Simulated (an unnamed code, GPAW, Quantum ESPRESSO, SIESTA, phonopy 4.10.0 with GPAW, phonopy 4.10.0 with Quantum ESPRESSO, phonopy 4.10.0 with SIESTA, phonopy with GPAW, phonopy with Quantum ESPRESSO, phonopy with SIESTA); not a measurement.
**NaMgBr3 (Pm-3m): zone-centre modes from displaced atoms**

Aim: the zone-centre modes of NaMgBr3 (Pm-3m) from the forces on displaced atoms, in more than one program.

Main program and level: Quantum ESPRESSO 7.5; DFT LDA, scalar-relativistic, plane waves, JTH PAW pseudopotentials (first level).

Most raw output is cut from this account.

The structure was built from a prototype and need not be the compound's stable phase.

### 1. The starting structure

It takes space group Pm-3m (No. 221, cubic). The conventional cell has a = 5.253 Å, b = 5.253 Å, c = 5.253 Å, α = 90.00°, β = 90.00°, γ = 90.00°. Na has 12 Br at 3.71 Å nearest. Nearest to Mg lie 6 Br at 2.63 Å. Nearest to Br lie 2 Mg at 2.63 Å and 4 Na at 3.71 Å. Farther neighbours and most contacts between anions are not listed.

### 2. A first look

A cheap run with smearing and empty bands tells whether the crystal has a gap, which sets the smearing width and the k meshes later on.

This step: DFT LDA, scalar-relativistic, plane waves, PAW; PAW set soft_1 (unnamed code).

The input, input.yaml:

```yaml
crystal:
  lattice:
    - [5.2528, 0.0, 0.0]
    - [0.0, 5.2528, 0.0]
    - [0.0, 0.0, 5.2528]
  atoms:
    - { symbol: Na, position: [0.0, 0.0, 0.0] }
    - { symbol: Mg, position: [0.5, 0.5, 0.5] }
    - { symbol: Br, position: [0.5, 0.5, 0.0] }
    - { symbol: Br, position: [0.5, 0.0, 0.5] }
    - { symbol: Br, position: [0.0, 0.5, 0.5] }
kpoints:
  mp_grid: { grid: [4, 4, 4] }
hamiltonian:
  xc: lda
  pseudopotentials: { kind: paw, paw: { folder: soft_1 }, xc_functional: pbe }
scf:
  occupations: { method: gaussian, width: 0.1 }
output:
  forces: true
  stress: true
  eigenvalues: true
```

Command:

```sh
dft run input.yaml --threads 4 --pin off --max-ram 9216MiB --backend cpu --events-out ev --progress --plain --runs-dir out
```

Elapsed: 0.79 s, on 4 threads of Arm Neoverse V1, shared host; peak memory 0.37 GiB; 2.6 s of CPU time.

Numbers from this step:

```
pressure          : -1.597 GPa
gap on the k-mesh : 2.615 eV
volume per atom   : 28.99 Å³
```

A gap of 2.6 eV opens on this mesh, so the crystal is taken as an insulator; the start stands at -1.6 GPa.

### 3. The level's own cell, Quantum ESPRESSO LDA

A level has its own equilibrium cell, which is sought here; levels that aren't relaxed below take the first one's cell. Plane waves with JTH PAW potentials: the basis doesn't move with the atoms and converges with the cutoff.

This step: DFT LDA, scalar-relativistic, plane waves, JTH PAW pseudopotentials (Quantum ESPRESSO 7.5).

The input, relax.py:

```python
import os
import numpy as np
from ase.io import read, write
from ase.calculators.espresso import Espresso, EspressoProfile
from ase.constraints import FixSymmetry
from ase.optimize import BFGS
from ase.filters import FrechetCellFilter

def calculator(label):
    return Espresso(profile=EspressoProfile(command='mpirun -n 4 pw.x -nk 4', pseudo_dir=os.path.abspath('pseudo')), directory=label,
                    pseudopotentials={'Na': 'Na.upf', 'Mg': 'Mg.upf', 'Br': 'Br.upf'}, kpts=(4, 4, 4),
                    input_data=dict(ecutwfc=68.0, ecutrho=340.0, occupations='smearing', smearing='gaussian', degauss=0.002, conv_thr=1e-10,
                                    mixing_beta=0.7, electron_maxstep=200, tprnfor=True, tstress=True, disk_io='none'))

atoms = read('POSCAR')
atoms.set_constraint(FixSymmetry(atoms, symprec=1e-3))
atoms.calc = calculator('relax')
opt = BFGS(FrechetCellFilter(atoms), trajectory='relax.traj')
if not opt.run(fmax=0.002, steps=80):
    raise RuntimeError('relaxation not converged')
print('cell', atoms.cell.cellpar().round(4), 'volume per atom', round(atoms.get_volume() / len(atoms), 4))
```

The input, POSCAR:

```
Na Mg Br
 1.0000000000000000
     5.2527999999999997    0.0000000000000000    0.0000000000000000
     0.0000000000000000    5.2527999999999997    0.0000000000000000
     0.0000000000000000    0.0000000000000000    5.2527999999999997
 Na  Mg  Br 
   1   1   3
Direct
  0.0000000000000000  0.0000000000000000  0.0000000000000000
  0.4999999999999999  0.4999999999999999  0.4999999999999999
  0.4999999999999999  0.4999999999999999  0.0000000000000000
  0.4999999999999999  0.0000000000000000  0.4999999999999999
  0.0000000000000000  0.4999999999999999  0.4999999999999999
```

Command:

```sh
python relax.py
```

The steps of the relaxation:

```csv
step,energy less that of the first step (eV),volume (Å³)
1,0.0000,144.93
2,-0.0034,144.58
3,-0.0402,136.42
4,-0.0405,137.03
```

```csv
"conventional cell, symmetrised",before,after,change
a (Å),5.253,5.155,-1.9 %
b (Å),5.253,5.155,-1.9 %
c (Å),5.253,5.155,-1.9 %
volume (Å³/atom),28.99,27.41,-5.5 %
```

Final coordinates:

```
CELL_PARAMETERS angstrom
5.15547 0.00000 0.00000
0.00000 5.15547 0.00000
0.00000 0.00000 5.15547
ATOMIC_POSITIONS crystal
Na 0.00000 0.00000 0.00000
Mg 0.50000 0.50000 0.50000
Br 0.50000 0.50000 0.00000
Br 0.50000 0.00000 0.50000
Br 0.00000 0.50000 0.50000
```

Worked out from the results:

```yaml
volume_per_atom: 27.41 Å³
```

The cutoff is raised for this step, since the stress converges more slowly than the forces and a low one would shrink the cell.

### 4. Displaced cells, Quantum ESPRESSO LDA (own cell)

At the zone centre all cells move alike, so single atoms of the unit cell are moved, by 0.02 Å along the few directions that symmetry leaves unlike.

The input, forces.py:

```python
import os
import numpy as np
from ase.io import read, write
from ase.calculators.espresso import Espresso, EspressoProfile
from glob import glob

def calculator(label):
    return Espresso(profile=EspressoProfile(command='mpirun -n 4 pw.x -nk 4', pseudo_dir=os.path.abspath('pseudo')), directory=label,
                    pseudopotentials={'Na': 'Na.upf', 'Mg': 'Mg.upf', 'Br': 'Br.upf'}, kpts=(4, 4, 4),
                    input_data=dict(ecutwfc=50.0, ecutrho=250.0, occupations='smearing', smearing='gaussian', degauss=0.002, conv_thr=1e-10,
                                    mixing_beta=0.7, electron_maxstep=200, tprnfor=True, tstress=False, disk_io='none'))

forces = []
for name in sorted(glob('POSCAR-*')):
    atoms = read(name, format='vasp')
    atoms.calc = calculator(name.replace('POSCAR', 'disp'))
    forces.append(atoms.get_forces())
    print(name, 'energy', round(atoms.get_potential_energy(), 6), 'eV  largest force', round(float(abs(forces[-1]).max()), 5), 'eV/A', flush=True)
np.save('forces.npy', np.array(forces))
```

The input, POSCAR:

```
Na Mg Br
 1.0000000000000000
     5.1554729000000012    0.0000000000000000    0.0000000000000000
     0.0000000000000000    5.1554729000000012    0.0000000000000000
     0.0000000000000000    0.0000000000000000    5.1554729000000012
 Na  Mg  Br 
   1   1   3
Direct
  0.0000000000000000  0.0000000000000000  0.0000000000000000
  0.5000000000000000  0.5000000000000000  0.5000000000000000
  0.5000000000000000  0.5000000000000000  0.0000000000000000
  0.5000000000000000  0.0000000000000000  0.5000000000000000
  0.0000000000000000  0.5000000000000000  0.5000000000000000
```

The input, displace.py:

```python
import phonopy
from phonopy.interface.calculator import read_crystal_structure, write_supercells_with_displacements

cell, info = read_crystal_structure('POSCAR', interface_mode='vasp')
ph = phonopy.Phonopy(cell, supercell_matrix=[1, 1, 1], primitive_matrix='P')
ph.generate_displacements(distance=0.02)
write_supercells_with_displacements('vasp', ph.supercell, ph.supercells_with_displacements)
ph.save('phonopy_disp.yaml')
print(len(ph.supercells_with_displacements), 'displaced supercells of', len(ph.supercell), 'atoms')
```

Command:

```sh
python displace.py
python forces.py
```

The largest force components lie between 0.0095 and 0.10 eV/Å. The forces are taken at 50 Ry, well under the cutoff of the relaxation, so they carry a larger basis error.

### 5. Force constants by phonopy, Quantum ESPRESSO LDA (own cell)

Forces over shifts give the constants, symmetry fills in the rest, and the drift of the forces is removed so that the acoustic modes vanish at Γ.

The input, phonons.py:

```python
import numpy as np
import phonopy

ph = phonopy.load('phonopy_disp.yaml', produce_fc=False, is_nac=False)
f = np.load('forces.npy')
ph.forces = f - f.mean(axis=1, keepdims=True)
ph.produce_force_constants()
ph.symmetrize_force_constants()
ph.run_qpoints([[0, 0, 0]])
print('THz', np.round(ph.qpoints.frequencies[0], 3))
ph.set_irreps([0, 0, 0], degeneracy_tolerance=0.05)
ph.show_irreps()
```

Command:

```sh
python phonons.py
```

Worked out from the results:

- highest optical zone-centre mode (no LO-TO term): 251.2 cm⁻¹
- lowest optical zone-centre mode: -81.26 cm⁻¹

No LO-TO term; unit eigenvectors of the mass-weighted matrix. Modes at Γ, with each element's share of the kinetic energy (negative means imaginary):

```csv
mode,frequency (cm⁻¹),symmetry,Na %,Mg %,Br %
1,-81.3,T1u,88,0,12
2,-81.3,T1u,88,0,12
3,-81.3,T1u,88,0,12
4,0.0,T1u,8,8,84
5,0.0,T1u,8,8,84
6,0.0,T1u,8,8,84
7,16.4,T2u,0,0,100
8,16.4,T2u,0,0,100
9,16.4,T2u,0,0,100
10,81.1,T1u,4,28,69
11,81.1,T1u,4,28,69
12,81.1,T1u,4,28,69
13,251.2,T1u,0,64,36
14,251.2,T1u,0,64,36
15,251.2,T1u,0,64,36
```

Displacements in mode 3 (-81.3 cm⁻¹), the largest set to 1:
```
Na1  0.01  1.00  0.63
Mg2  0.00  0.02  0.01
Br3  0.00 -0.14 -0.01
Br4  0.00 -0.02 -0.09
Br5  0.00 -0.14 -0.09
```

Displacements in mode 13 (251.2 cm⁻¹), the largest set to 1:
```
Na1  0.00 -0.01  0.01
Mg2  0.00  1.00 -1.00
Br3  0.00  0.05  0.41
Br4  0.00 -0.41 -0.05
Br5  0.00  0.05 -0.05
```

The lowest optical mode at Γ is imaginary, 81i cm⁻¹.

### 6. Forces on displaced atoms, GPAW LDA

Plane waves don't move with the atoms and converge with the cutoff; the PAW setups add fixed atomic parts.

This step: DFT LDA, scalar-relativistic, plane waves, GPAW PAW setups (GPAW 26.7.0).

The input, forces.py:

```python
import os
import numpy as np
from ase.io import read, write
from gpaw import GPAW, PW, FermiDirac
from glob import glob
from ase.parallel import parprint, world

def calculator(label):
    return GPAW(mode=PW(650), xc='LDA', kpts={'size': (4, 4, 4), 'gamma': True}, occupations=FermiDirac(0.01),
                convergence={'forces': 1e-4, 'density': 1e-7}, maxiter=200, txt=label + '.txt')

forces = []
for name in sorted(glob('POSCAR-*')):
    atoms = read(name, format='vasp')
    atoms.calc = calculator(name.replace('POSCAR', 'disp'))
    forces.append(atoms.get_forces())
    parprint(name, 'energy', round(atoms.get_potential_energy(), 6), 'eV  largest force', round(float(abs(forces[-1]).max()), 5), 'eV/A', flush=True)
if world.rank == 0:
    np.save('forces.npy', np.array(forces))
```

POSCAR is that of step 4.

displace.py is that of step 4.

Command:

```sh
python displace.py
mpirun -n 4 gpaw python forces.py
```

Numbers from this step:

```
net force left over, by displaced cell : 0, 0, 0 eV/Å
```

The largest force components lie between 0.0097 and 0.10 eV/Å.

### 7. From forces to phonons, GPAW LDA

phonons.py is that of step 5.

Command:

```sh
python phonons.py
```

Numbers from this step:

- highest optical zone-centre mode (no LO-TO term): 249.7 cm⁻¹
- lowest optical zone-centre mode: -82.1 cm⁻¹

No LO-TO term; unit eigenvectors of the mass-weighted matrix. The modes at Γ (shares of kinetic energy by element, %) (negative means imaginary):

```csv
mode,frequency (cm⁻¹),symmetry,Na %,Mg %,Br %
1,-82.1,T1u,88,0,12
2,-82.1,T1u,88,0,12
3,-82.1,T1u,88,0,12
4,0.0,T1u,8,8,84
5,0.0,T1u,8,8,84
6,0.0,T1u,8,8,84
7,16.8,T2u,0,0,100
8,16.8,T2u,0,0,100
9,16.8,T2u,0,0,100
10,81.6,T1u,4,28,68
11,81.6,T1u,4,28,68
12,81.6,T1u,4,28,68
13,249.7,T1u,0,63,37
14,249.7,T1u,0,63,37
15,249.7,T1u,0,63,37
```

The highest optical mode goes from 251.2 cm⁻¹ in the first level to 249.7 cm⁻¹ in the same cell.

### 8. Side by side: Quantum ESPRESSO LDA JTH PAW 50 (own cell) and GPAW LDA 650

Modes are matched by rank at each shared wavevector, so modes of unlike symmetry can be paired where their order differs.

Worked out from the results:

| Item | Value |
| --- | --- |
| root-mean-square difference | 0.93 cm⁻¹ |
| largest difference | 1.53 cm⁻¹ |

Mode numbers are those of the first run; the acoustic modes at Γ are left out. Frequencies side by side, by row:

```csv
q (reciprocal lattice),mode,Quantum ESPRESSO LDA JTH PAW 50 (own cell) (cm⁻¹),GPAW LDA 650 (cm⁻¹)
0 0 0,1,-81.26,-82.1
0 0 0,2,-81.26,-82.1
0 0 0,3,-81.26,-82.1
0 0 0,7,16.4,16.78
0 0 0,8,16.4,16.78
0 0 0,9,16.4,16.78
0 0 0,10,81.07,81.6
0 0 0,11,81.07,81.6
0 0 0,12,81.07,81.6
0 0 0,13,251.2,249.7
0 0 0,14,251.2,249.7
0 0 0,15,251.2,249.7
```

The largest difference on the solved modes is 1.53 cm⁻¹, 0.61 % of the first level's highest frequency.

### 9. Displaced cells, SIESTA LDA DZP

Strictly confined atomic orbitals (DZP) keep the basis small; forces then carry an error of the basis and a ripple from the real-space grid.

This step: DFT LDA, numerical atomic orbitals (DZP), PseudoDojo norm-conserving pseudopotentials converted to PSML (SIESTA 5.4.2).

The input, forces.py:

```python
import os
import numpy as np
from ase.io import read, write
from ase.units import Rydberg
from ase.calculators.siesta import Siesta
from ase.calculators.siesta.parameters import Species
from glob import glob

def calculator(label):
    return Siesta(label='siesta', directory=label, command='mpirun -n 4 siesta < PREFIX.fdf > PREFIX.out', xc='PW92', basis_set='DZP',
                  energy_shift=0.02 * Rydberg, mesh_cutoff=800 * Rydberg, spin='non-polarized', pseudo_path=os.path.abspath('pseudo'), symlink_pseudos=True,
                  species=[Species(symbol=e, basis_set='DZP', pseudopotential=e + '.psml') for e in ['Na', 'Mg', 'Br']],
                  fdf_arguments={'kgrid.MonkhorstPack': ['4 0 0 0.0', '0 4 0 0.0', '0 0 4 0.0'], 'SCF.DM.Tolerance': 1e-6, 'MaxSCFIterations': 200, 'SCF.MustConverge': True,
                                 'ElectronicTemperature': '0.01 eV', 'SCF.Mixer.Weight': 0.2, 'SCF.Mixer.History': 8, 'Diag.ParallelOverK': True,
                                 'Grid.CellSampling': ['0.5 0.5 0.0', '0.5 0.0 0.5', '0.0 0.5 0.5']})

forces = []
for name in sorted(glob('POSCAR-*')):
    atoms = read(name, format='vasp')
    atoms.calc = calculator(name.replace('POSCAR', 'disp'))
    forces.append(atoms.get_forces())
    print(name, 'energy', round(atoms.get_potential_energy(), 6), 'eV  largest force', round(float(abs(forces[-1]).max()), 5), 'eV/A', flush=True)
np.save('forces.npy', np.array(forces))
```

POSCAR is that of step 6.

displace.py is that of step 6.

Command:

```sh
python displace.py
python forces.py
```

Worked out from the results:

```yaml
net_force_left_over_by_displaced_cell: 3.30e-4, 1.00e-4, 1.00e-4 eV/Å
```

The largest force components lie between 0.0043 and 0.11 eV/Å; forces this small want a tight SCF.

### 10. Force constants by phonopy, SIESTA LDA DZP

phonons.py is that of step 7.

Command:

```sh
python phonons.py
```

Worked out from the results:

- highest optical zone-centre mode (no LO-TO term): 263.4 cm⁻¹
- lowest optical zone-centre mode: -41.39 cm⁻¹

No LO-TO term; unit eigenvectors of the mass-weighted matrix. Modes at Γ, with each element's share of the kinetic energy (negative means imaginary):

```csv
mode,frequency (cm⁻¹),symmetry,Na %,Mg %,Br %
1,-41.4,T1u,63,6,31
2,-41.4,T1u,63,6,31
3,-41.4,T1u,63,6,31
4,-25.3,T2u,0,0,100
5,-25.3,T2u,0,0,100
6,-25.3,T2u,0,0,100
7,0.0,T1u,8,8,84
8,0.0,T1u,8,8,84
9,0.0,T1u,8,8,84
10,69.0,T1u,29,23,48
11,69.0,T1u,29,23,48
12,69.0,T1u,29,23,48
13,263.4,T1u,0,63,37
14,263.4,T1u,0,63,37
15,263.4,T1u,0,63,37
```

Displacements in mode 2 (-41.4 cm⁻¹), the largest set to 1:
```
Na1 -0.06  0.23  1.00
Mg2 -0.02  0.07  0.29
Br3  0.01 -0.06  0.13
Br4  0.01  0.03 -0.25
Br5 -0.01 -0.06 -0.25
```

Displacements in mode 4 (-25.3 cm⁻¹), the largest set to 1:
```
Na1  0.00  0.00  0.00
Mg2  0.00  0.00  0.00
Br3 -0.06  0.54  0.00
Br4  0.06  0.00 -1.00
Br5  0.00 -0.54  1.00
```

The highest optical mode goes from 251 cm⁻¹ in the first level to 263 cm⁻¹ in the same cell.

### 11. The two compared: Quantum ESPRESSO LDA JTH PAW 50 (own cell) and SIESTA LDA DZP

Worked out from the results:

```
root-mean-square difference : 30.12 cm⁻¹
largest difference          : 41.74 cm⁻¹
```

Optical modes, paired by symmetry label. Frequencies side by side, by row:

```csv
q (reciprocal lattice),mode,Quantum ESPRESSO LDA JTH PAW 50 (own cell) (cm⁻¹),SIESTA LDA DZP (cm⁻¹)
0 0 0,1,-81.26,-41.39
0 0 0,2,-81.26,-41.39
0 0 0,3,-81.26,-41.39
0 0 0,7,16.4,-25.34
0 0 0,8,16.4,-25.34
0 0 0,9,16.4,-25.34
0 0 0,10,81.07,68.97
0 0 0,11,81.07,68.97
0 0 0,12,81.07,68.97
0 0 0,13,251.2,263.4
0 0 0,14,251.2,263.4
0 0 0,15,251.2,263.4
```

The largest difference on the solved modes is 41.7 cm⁻¹, 17 % of the first level's highest frequency, on a mode that goes from 16 to 25i cm⁻¹.

### 12. All levels side by side

Results are set side by side.

Optical modes at the zone centre, no LO-TO term. Levels:

```csv
level,volume (Å³/atom),highest (cm⁻¹),median (cm⁻¹),lowest optical (cm⁻¹),imaginary modes
Quantum ESPRESSO LDA JTH PAW 50 (own cell),27.41,251.2,48.7,-81.3,3
GPAW LDA 650,27.41,249.7,49.2,-82.1,3
SIESTA LDA DZP,27.41,263.4,21.8,-41.4,6
```

The highest mode spans 249.7 to 263.4 cm⁻¹ over the rows.

### 13. Outcome

```
space group after relaxation                                                : Pm-3m
highest and lowest optical mode, Quantum ESPRESSO LDA JTH PAW 50 (own cell) : 251 and -81 cm⁻¹
highest and lowest optical mode, GPAW LDA 650                               : 250 and -82 cm⁻¹
highest and lowest optical mode, SIESTA LDA DZP                             : 263 and -41 cm⁻¹
highest optical zone-centre mode (no LO-TO term) (first level)              : 251.2 cm⁻¹
```

**Reading.** With Quantum ESPRESSO LDA the optical modes of NaMgBr3 at the zone centre run from 81i to 251 cm⁻¹, so the structure is a saddle point at this level. Without the LO-TO term the highest polar mode is the transverse one. In the first level's cell, GPAW LDA 650 misses Quantum ESPRESSO LDA JTH PAW 50 by 0.37 %, and SIESTA LDA DZP, the farthest, misses it by 12 % of its highest frequency (root mean square). GPAW LDA 650 and SIESTA LDA DZP stand 12 % apart by the same measure. Imaginary modes count as negative numbers here; near zero a small change of the force constants moves a frequency far, so these shares overstate differences in soft modes and another measure could rank the levels otherwise. Where modes are paired by rank, a crossing of modes can hide larger changes than these shares show. Every level has imaginary modes at the zone centre, so this structure is a saddle point. No LO-TO term was added to the displaced-cell results, so polar modes near Γ lack their splitting. These are harmonic frequencies at zero temperature: anharmonic shifts and linewidths and thermal expansion are left out. The unnamed code's run uses PAW files made for PBE under another functional. The structure is a hypothetical one, built on a prototype.

[Host names and launcher messages were left out of these logs when they were recorded.]

[Logs are printed without paths, hosts, clocks, repeated set-up lines and the standing remarks that a program may print on its own settings, such as how far it seeks lower states.]

[Hosts, paths, dates, database ids (printed as entryN), source tags and the programs' standing remarks are cut or masked in the printed files.]
